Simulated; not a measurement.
# What other settings do to the phonons of Ca2Si (model cell, started as cuprite)

Which inputs matter for the phonons of Ca2Si (model cell, started as cuprite), and which break the run?

Main program and level: unnamed code; DFT PBEsol, scalar-relativistic, plane waves, PAW.

This is a report of a sequence of runs, with most program output left out.

The structure was built from a prototype and need not be the compound's stable phase.

## (1) The structure

It takes space group Pn-3m (No. 224, cubic). Conventional cell: a = 6.362 Å, b = 6.362 Å, c = 6.362 Å, α = 90.00°, β = 90.00°, γ = 90.00°. Nearest to Si lie 4 Ca at 2.75 Å. Nearest to Ca lie 2 Si at 2.75 Å. Farther neighbours are not listed.

## (2) Zone-centre response

The cell comes from relaxations at this level that are not shown. The zone centre is the only wavevector solved here; it holds the modes that light can see, as far as symmetry allows. No field response is asked, since the mesh shows no gap.

The input, input.yaml:

```yaml
crystal:
  lattice:
    - [6.3617785281, 0.0, 0.0]
    - [0.0, 6.3617785281, 0.0]
    - [0.0, 0.0, 6.3617785281]
  atoms:
    - { symbol: Si, position: [0.0, 0.0, 0.0] }
    - { symbol: Si, position: [0.5, 0.5, 0.5] }
    - { symbol: Ca, position: [0.25, 0.25, 0.25] }
    - { symbol: Ca, position: [0.75, 0.75, 0.25] }
    - { symbol: Ca, position: [0.75, 0.25, 0.75] }
    - { symbol: Ca, position: [0.25, 0.75, 0.75] }
kpoints:
  mp_grid: { grid: [6, 6, 6] }
hamiltonian:
  xc: pbesol
scf:
  occupations: { method: methfessel_paxton, width: 0.15 }
output:
  eigenvalues: true
phonons:
  method: dfpt
```

On the command line:

```bash
$ dft run input.yaml --threads 8 --pin off --max-ram 14336MiB --backend cpu --events-out ev --progress --plain --runs-dir out
```

Elapsed: 25 s, on 8 threads of Arm Neoverse V2, shared host; peak memory 2.2 GiB.

This step gave:

| Quantity | Value |
| --- | --- |
| volume per atom | 42.91 Å³ |
| gap on the k-mesh | 0 eV |
| sum-rule residual before enforcement | 2.24e-5 eV/Å² |
| point group | m-3m |
| highest optical mode at the zone centre (no LO-TO term) | 317.9 cm⁻¹ |
| lowest optical zone-centre mode | -126.3 cm⁻¹ |

Patterns of degenerate modes are one choice out of their space. The modes at Γ (shares of kinetic energy by element, %) (negative means imaginary):

```csv
mode,frequency (cm⁻¹),symmetry,Si %,Ca %
1,-126.3,T1u,31,69
2,-126.3,T1u,31,69
3,-126.3,T1u,31,69
4,0.0,acoustic,26,74
5,0.0,acoustic,26,74
6,0.0,acoustic,26,74
7,48.1,T2u,0,100
8,48.1,T2u,0,100
9,48.1,T2u,0,100
10,83.5,Eu,0,100
11,83.5,Eu,0,100
12,228.6,T2g,100,0
13,228.6,T2g,100,0
14,228.6,T2g,100,0
15,235.2,A2u,0,100
16,317.9,T1u,43,57
17,317.9,T1u,43,57
18,317.9,T1u,43,57
```

Displacements in mode 2 (-126.3 cm⁻¹), the largest set to 1:
```
Si1  0.31  0.15  1.00
Si2  0.31  0.15  1.00
Ca3  0.54  0.69 -0.09
Ca4 -0.59 -0.45 -0.61
Ca5  0.38 -0.79 -0.26
Ca6 -0.76  0.34 -0.44
```

Displacements in mode 12 (228.6 cm⁻¹), the largest set to 1:
```
Si1 -1.00 -0.10  0.13
Si2  1.00  0.10 -0.13
Ca3  0.00  0.00  0.00
Ca4  0.00  0.00  0.00
Ca5  0.00  0.00  0.00
Ca6  0.00  0.00  0.00
```

Before it was imposed, the acoustic sum rule was missed by 2.2e-5 eV/Å². Small misses are needed for a sound result but don't prove that mesh and cutoff are converged. The lowest optical mode is imaginary, 126.3i cm⁻¹, so the energy falls along it.

## (3) Test: Fermi-Dirac smearing 1 eV

The change under test: Fermi-Dirac smearing 1 eV. Smearing changes how the states near the Fermi level or the gap screen a displacement. Against the base run the input also has a 1×1×1 q mesh and a cap on SCF iterations.

input.yaml, the sections that differ from step 2:

```yaml
scf:
  occupations: { method: fermi_dirac, width: 1.0 }
  max_iter: 50
phonons:
  method: dfpt
  qmesh: [1, 1, 1]
  temperatures: { t_max: 1000, t_step: 50 }
  qpath:
    path:
      - [[0.0, 0.0, 0.0], [0.0, 0.5, 0.0], [0.5, 0.5, 0.0], [0.0, 0.0, 0.0], [0.5, 0.5, 0.5], [0.0, 0.5, 0.0]]
      - [[0.5, 0.5, 0.5], [0.5, 0.5, 0.0]]
    npoints: 10
# crystal, kpoints, hamiltonian, output: as in step 2
```

Wall time 60 s (8 threads); peak memory 3.5 GiB.

The run was cut off at the time limit after its SCF cycle had converged; no result of it is taken.

The program's message: “Warning: RAYON”

The fault put into the input: a smearing of electronvolts.

## (4) Test: a typed displacement of 0.002 Å

The change under test: a typed displacement of 0.002 Å. A short step drowns in force noise and a long one picks up anharmonic terms. Against the base run the input also has finite displacements, to which this key belongs, in place of linear response, in the unit cell.

input.yaml, the sections that differ from step 3:

```yaml
scf:
  occupations: { method: methfessel_paxton, width: 0.15 }
phonons:
  method: fd
  supercell: [1, 1, 1]
  amplitude: 0.002
# crystal, kpoints, hamiltonian, output: as in step 3
```

The job ended after 15 s (8 threads; peak memory 0.89 GiB; 1.8 min of CPU time).

This step gave:

* sum-rule residual before enforcement: 2.31e-4 eV/Å²

Patterns of degenerate modes are one choice out of their space. Modes at Γ, with each element's share of the kinetic energy (negative means imaginary):

```csv
mode,frequency (cm⁻¹),symmetry,Si %,Ca %
1,-126.3,T1u,31,69
2,-126.3,T1u,31,69
3,-126.3,T1u,31,69
4,0.0,acoustic,26,74
5,0.0,acoustic,26,74
6,0.0,acoustic,26,74
7,48.1,T2u,0,100
8,48.1,T2u,0,100
9,48.1,T2u,0,100
10,83.4,Eu,0,100
11,83.4,Eu,0,100
12,228.6,T2g,100,0
13,228.6,T2g,100,0
14,228.6,T2g,100,0
15,235.2,A2u,0,100
16,317.9,T1u,43,57
17,317.9,T1u,43,57
18,317.9,T1u,43,57
```

With finite displacements and a typed displacement of 0.002 Å in place of linear response, the modes at Γ move by less than 0.1 cm⁻¹.

## (5) Summary of results

| Item | Value |
| --- | --- |
| highest optical mode at the zone centre (no LO-TO term), base | 318 cm⁻¹ |
| lowest optical zone-centre mode, base | -126 cm⁻¹ |
| highest optical mode at the zone centre (no LO-TO term), a typed displacement of 0.002 Å | 318 cm⁻¹ |
| lowest optical zone-centre mode, a typed displacement of 0.002 Å | -126 cm⁻¹ |

**Reading.** With Fermi-Dirac smearing 1 eV the run was stopped at its time limit after 60 s, which says nothing on the setting. With finite displacements and a typed displacement of 0.002 Å in place of linear response, the modes at Γ move by less than 0.1 cm⁻¹. The base run itself has imaginary modes: it ran to its end, but the structure is not a minimum. With no gap, or one that is small against the smearing, the frequencies hang on the k mesh and the smearing, most of all near Kohn anomalies. The starting cell was built on a prototype and not taken from a measurement, so the phase need not exist. These are harmonic frequencies at zero temperature: anharmonic shifts, linewidths and thermal expansion are left out.

[Logs are printed without paths, hosts, clocks, repeated set-up lines and the standing remarks that a program may print on its own settings, such as how far it seeks lower states.]

[Hosts, paths, dates, database ids (printed as entryN), source tags and the programs' standing remarks are cut or masked in the printed files.]
